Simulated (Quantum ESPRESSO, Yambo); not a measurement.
# WSeS (2H monolayer (Janus)): G0W0 with Yambo, start to end, part 2 of 3

Aim: the G0W0 gap of WSeS (2H monolayer (Janus)) on PBE, step by step.

Quantum ESPRESSO 7.5 and Yambo 5.3.0; PBE and many-body steps on it, plane waves. Known limits of the many-body steps: not at the basis limit; no spin-orbit coupling.

So far. Step 2 (Ground state): The gap is direct, at (0.333, 0.333, 0.000). Step 3 (Bands along the symmetry lines): The gap is 1.695 eV, as in the run before at this level.

**4. Empty states on the mesh, 6×6×1 mesh, 90 bands**

Level of this step: DFT, PBE, plane waves, norm-conserving pseudopotentials (Quantum ESPRESSO).

The sums over transitions need many empty states on a uniform mesh; this step solves for them.

Contents of pw.in:

```
&control
  calculation = 'nscf'
  prefix = 'x'
  outdir = 'o'
  pseudo_dir = 'pseudo'
/
&system
  ibrav = 0
  nat = 3
  ntyp = 3
  ecutwfc = 104.0
  nbnd = 90
  force_symmorphic = .true.
/
&electrons
  conv_thr = 1e-9
  electron_maxstep = 80
  diago_full_acc = .true.
  diago_thr_init = 5e-6
/
ATOMIC_SPECIES
  W 183.84 W.upf
  S 32.06 S.upf
  Se 78.971 Se.upf
CELL_PARAMETERS angstrom
  3.2527571204 -0.0000000001 0.0000000000
  -1.6263785601 2.8169702987 0.0000000000
  0.0000000000 0.0000000000 16.0000000000
ATOMIC_POSITIONS crystal
  W 0.3333333333 0.6666666667 0.5036943760
  S 0.6666666667 0.3333333333 0.5997470333
  Se 0.6666666667 0.3333333333 0.3965585907
K_POINTS automatic
  6 6 1 0 0 0
```

Launch:

```sh
> OMP_NUM_THREADS=1 mpirun -n 8 pw.x -nk 4 -in pw.in > pw.out
```

Output:

```text
[banner, memory and clock lines left out]
Program PWSCF v.7.5 starts

     Atomic positions and unit cell read from directory:
     o/x.save/

     Message from routine setup:
     using ibrav=0 with symmetry is DISCOURAGED, use correct ibrav instead

     bravais-lattice index     =            0
     lattice parameter (alat)  =       6.1468  a.u.
     unit-cell volume          =     989.3512 (a.u.)^3
     number of atoms/cell      =            3
     number of atomic types    =            3
     number of electrons       =        44.00
     number of Kohn-Sham states=           90
     kinetic-energy cutoff     =     104.0000  Ry
     charge density cutoff     =     416.0000  Ry
     Exchange-correlation= PBE
                           (   1   4   3   4   0   0   0)

     celldm(1)=   6.146820  celldm(2)=   0.000000  celldm(3)=   0.000000
     celldm(4)=   0.000000  celldm(5)=   0.000000  celldm(6)=   0.000000

     crystal axes: (cart. coord. in units of alat)
               a(1) = (   1.000000  -0.000000   0.000000 )
               a(2) = (  -0.500000   0.866025   0.000000 )
               a(3) = (   0.000000   0.000000   4.918904 )

     reciprocal axes: (cart. coord. in units 2 pi/alat)
               b(1) = (  1.000000  0.577350 -0.000000 )
               b(2) = (  0.000000  1.154701 -0.000000 )
               b(3) = ( -0.000000 -0.000000  0.203297 )
     Pseudo is Norm-conserving + core correction, Zval = 14.0
     Generated using ONCVPSP code by D. R. Hamann
     Using radial grid of 1396 points,  8 beta functions with:
     Pseudo is Norm-conserving + core correction, Zval =  6.0
     Generated using ONCVPSP code by D. R. Hamann
     Using radial grid of 1146 points,  6 beta functions with:
     Pseudo is Norm-conserving + core correction, Zval = 24.0
     Generated using ONCVPSP code by D. R. Hamann
     Using radial grid of 1214 points,  6 beta functions with:
     W                14.00   183.84000     W ( 1.00)
     S                 6.00    32.06000     S ( 1.00)
     Se               24.00    78.97100     Se( 1.00)

      6 Sym. Ops. (no inversion) found

   Cartesian axes

     site n.     atom                  positions (alat units)
         1        W      tau(   1) = (  -0.0000000   0.5773503   2.4776243  )
         2        S      tau(   2) = (   0.5000000   0.2886751   2.9500981  )
         3        Se     tau(   3) = (   0.5000000   0.2886751   1.9506336  )

     number of k points=     7
                       cart. coord. in units 2pi/alat
        k(    1) = (   0.0000000   0.0000000   0.0000000), wk =   0.0555556
        k(    2) = (   0.0000000   0.1924501   0.0000000), wk =   0.3333333
        k(    3) = (   0.0000000   0.3849002   0.0000000), wk =   0.3333333
        k(    4) = (  -0.0000000  -0.5773503   0.0000000), wk =   0.1666667
        k(    5) = (   0.1666667   0.2886751   0.0000000), wk =   0.3333333
        k(    6) = (   0.1666667   0.4811252   0.0000000), wk =   0.6666667
        k(    7) = (   0.3333333   0.5773503   0.0000000), wk =   0.1111111

     Dense  grid:   141497 G-vectors     FFT dimensions: (  40,  40, 200)

     The potential is recalculated from file :
     o/x.save/charge-density

     Starting wfcs are   27 randomized atomic wfcs +   63 random wfcs

     Band Structure Calculation

     End of band structure calculation

          k = 0.0000 0.0000 0.0000 ( 17583 PWs)   bands (ev):

  -206.3350-145.8336-145.8336-145.7891 -72.5245 -46.0288 -46.0288 -45.9901
   -45.9901 -45.9763 -36.7494 -36.6165 -36.6165 -13.1996 -11.7206  -4.6531
    -1.1558  -1.1558  -0.6773   0.2607   0.2607   1.4630   4.4249   4.4249
     4.6612   4.6612   5.8023   6.6159   6.7173   7.9296   9.6832   9.9977
[...]
32.5724  32.9403

          k = 0.0000 0.1925 0.0000 ( 17645 PWs)   bands (ev):

  -206.3350-145.8337-145.8336-145.7891 -72.5215 -46.0288 -46.0275 -45.9906
[...]
33.5365  33.6195

          k = 0.0000 0.3849 0.0000 ( 17727 PWs)   bands (ev):

  -206.3350-145.8337-145.8337-145.7891 -72.5156 -46.0289 -46.0250 -45.9916
[...]
29.4069  29.5719  29.6952  30.4733  30.5514  30.9267  31.3238  32.1047
    32.1913  32.5606  33.3258  33.3454  33.9996  34.0631  34.0933  34.4371
    34.6096  35.1564

          k =-0.0000-0.5774 0.0000 ( 17688 PWs)   bands (ev):

     [... further k-points ...]

     highest occupied, lowest unoccupied level (ev):     1.5289    3.2243

     XML data file, pseudopotentials, collected wavefunctions
```

Wall time 18 s (8 MPI ranks of Arm Neoverse V2, shared host); peak memory 1.1 GiB.

This step gave:

```yaml
gap: 1.695 eV
k_of_the_valence_top: 0.3333, 0.3333, 0
k_of_the_conduction_bottom: 0.3333, 0.3333, 0
least_direct_gap: 1.695 eV
k_points_computed: 7
lowest_point_of_the_top_converged_band_above_the_valence_top: 31.41 eV
```

On this mesh the gap is 1.695 eV.

**5. Conversion and set-up**

This step: Yambo 5.3.0; conversion and set-up on PBE, plane waves, norm-conserving pseudopotentials.

The states are converted to the many-body program's format and the q mesh is built.

Launch:

```sh
> (cd o/x.save; p2y > p2y.log; mv SAVE ../..); yambo > setup.log
```

Output:

```text
 Yambo, version 5.3.0

 [02] CORE Variables Setup
 =========================

  [02.01] Unit cells
  ==================

  Cell kind             :  HCP
  Atoms in the cell     :  W  S  Se
  number of W  atoms    :  1
  number of S  atoms    :  1
  number of Se atoms    :  1

  List of atomic masses
  Mass of W     :  183.8400
  Mass of S     :  32.06000
  Mass of Se    :  78.97100

  List of atomic coordinates    : [cc]
  W1       : -0.18136E-09   3.5489       15.230      order 1
  S1       :   3.07341   1.77443  18.13372  order 2
  Se1       :   3.07341   1.77443  11.99019  order 3

  Alat factors          :   6.14682   5.32330  30.23562 [a.u.]
  Direct lattice volume :  989.3512 [a.u.]
  Direct lattice vectors:  A[ 1 ]  A[ 2 ]  A[ 3 ]
   A[ 1 ]:   1.0000     -0.35499E-10   0.0000      [iru]
    6.1468     -0.18897E-09   0.0000      [cc]
   A[ 2 ]: -0.500000  1.000000  0.000000  [iru]
  -3.073410  5.323302  0.000000  [cc]
   A[ 3 ]:  0.000000  0.000000  1.000000  [iru]
    0.00000   0.00000  30.23562  [cc]

  Recip. lattice volume :  0.250720 [a.u.]
  Recip. lattice vectors:  B[ 1 ]  B[ 2 ]  B[ 3 ]
   B[ 1 ]:  1.000000  0.500000  0.000000  [iku]
   1.022185  0.590159 -0.000000  [cc]
   B[ 2 ]:  0.35499E-10   1.0000       0.0000      [iku]
   0.36287E-10   1.1803      -0.0000      [cc]
   B[ 3 ]:  0.000000  0.000000  1.000000  [iku]
  -0.000000 -0.000000  0.207807  [cc]

  [02.02] Symmetries
  ==================

  Inversion symmetry    : yes
  Spatial inversion     : no
  Inversion index       :   7
  K-space Time-reversal : yes
  Magnetic symmetries   : no
  Time-reversal derived K-space symmetries:   7  12
  Group table correct   : yes
  Symmetries units      :  [cc]

   [S  1]:   1.0000     -0.12975E-27   0.0000     -0.94687E-16   1.0000       0.0000       0.0000       0.0000       1.0000
   [S  2]: -0.500000  0.866025  0.000000 -0.866025 -0.500000  0.000000  0.000000  0.000000  1.000000
   [S  3]: -0.500000 -0.866025  0.000000  0.866025 -0.500000  0.000000  0.000000  0.000000  1.000000
   [S  4]:  -1.0000      0.61486E-10   0.0000      0.70999E-10   1.0000       0.0000       0.0000       0.0000       1.0000
   [S  5]:  0.500000  0.866025  0.000000  0.866025 -0.500000  0.000000  0.000000  0.000000  1.000000
   [S  6]:  0.500000 -0.866025  0.000000 -0.866025 -0.500000  0.000000  0.000000  0.000000  1.000000
   [S* 7]:  -1.0000      0.12975E-27  -0.0000      0.94687E-16  -1.0000      -0.0000      -0.0000      -0.0000      -1.0000
   [S* 8]:  0.500000 -0.866025 -0.000000  0.866025  0.500000 -0.000000 -0.000000 -0.000000 -1.000000
   [S* 9]:  0.500000  0.866025 -0.000000 -0.866025  0.500000 -0.000000 -0.000000 -0.000000 -1.000000
   [S*10]:   1.0000     -0.61486E-10  -0.0000     -0.70999E-10  -1.0000      -0.0000      -0.0000      -0.0000      -1.0000
   [S*11]: -0.500000 -0.866025 -0.000000 -0.866025  0.500000 -0.000000 -0.000000 -0.000000 -1.000000
[...]
K/Q-points units:
  rlu = crystal or reduced units; cc = cartesian coordinates; iku = interal k-units

  K [1]          [rlu]:  0.000000  0.000000  0.000000
         WF components:  17583
  K [2]          [rlu]: -0.53087E-27  0.16667       0.0000
         WF components:  17645
  K [3]          [rlu]:  0.22234E-26  0.33333       0.0000
         WF components:  17727
  K [4]          [rlu]: -0.82088E-26 -0.50000       0.0000
         WF components:  17688
  K [5]          [rlu]:  0.166667  0.166667  0.000000
         WF components:  17730
  K [6]          [rlu]:  0.166667  0.333333  0.000000
         WF components:  17757
  K [7]          [rlu]:  0.333333  0.333333  0.000000
         WF components:  17778

  [02.05] Energies & Occupations
  ==============================

  [X] === General ===
  [X] Electronic Temperature                        :  0.000000  0.000000 [eV K]
  [X] Bosonic    Temperature                        :  0.000000  0.000000 [eV K]
  [X] Finite Temperature mode                       : no
  [X] El. density                                   :  0.30012E+24 [cm-3]
  [X] Fermi Level                                   :  1.528913 [eV]

  [X] === Gaps and Widths ===
  [X] Conduction Band Min                           :  1.695346 [eV]
  [X] Valence Band Max                              :  0.000000 [eV]
  [X] Filled Bands                                  :  22
  [X] Empty Bands                                   :   23   90
  [X] Direct Gap                                    :  1.695346 [eV]
  [X] Direct Gap localized at k                     :   7
  [X] Indirect Gap                                  :  1.695346 [eV]
  [X] Indirect Gap between kpts                     :   7   7
  [X] Last valence band width                       :  1.114248 [eV]
  [X] 1st conduction band width                     :  1.200655 [eV]

  E @ K [1]:  [eV]
  -207.8639 -147.3625 -147.3625 -147.3180  -74.0534  -47.5577  -47.5577  -47.5190
[...]
occ @ K [1]
[...]
E @ K [2]:  [eV]
[...]
occ @ K [2]
[...]
E @ K [3]:  [eV]
[...]
occ @ K [3]
[...]
E @ K [4]:  [eV]
[...]
occ @ K [4]
[...]
E @ K [5]:  [eV]
[...]
occ @ K [5]
[...]
E @ K [6]:  [eV]
[...]
occ @ K [6]
[...]
E @ K [7]:  [eV]
[...]
occ @ K [7]
[...]
0.000000  0.000000  0.000000  0.000000  0.000000  0.000000  0.000000  0.000000
   0.000000  0.000000  0.000000  0.000000  0.000000  0.000000  0.000000  0.000000

 [03] Transferred momenta grid and indexing
 ==========================================

 IBZ Q-points                                      :   7
 BZ  Q-points                                      :   36

 K/Q-points units:
 rlu = crystal or reduced units; cc = cartesian coordinates; iku = interal k-units

 Q [1]          [rlu]:  0.000000  0.000000  0.000000
 Q [2]          [rlu]: -0.18222E-16  0.16667       0.0000
 Q [3]          [rlu]: -0.36445E-16  0.33333       0.0000
 Q [4]          [rlu]:  0.54667E-16 -0.50000       0.0000
 Q [5]          [rlu]:  0.166667  0.166667  0.000000
 Q [6]          [rlu]:  0.166667  0.333333  0.000000
 Q [7]          [rlu]:  0.333333  0.333333  0.000000

  [03.01] X indexes
  =================

   [03.01.01] Sigma indexes
   ========================

 [06] Game Over & Game summary
```

(Continued in part 3 of 3.)

[Paths, hosts, dates, memory and timing lines, banners, echoed tables and standing remarks are left out of the program output.]

[Logs are printed without paths, hosts, clocks, repeated set-up lines and the standing remarks that a program may print on its own settings, such as how far it seeks lower states.]

[Runs of the session that timed out or met a known fault of the program may be left out.]

[Hosts, paths, dates, database ids (printed as entryN), source tags and the programs' standing remarks are cut or masked in the printed files.]
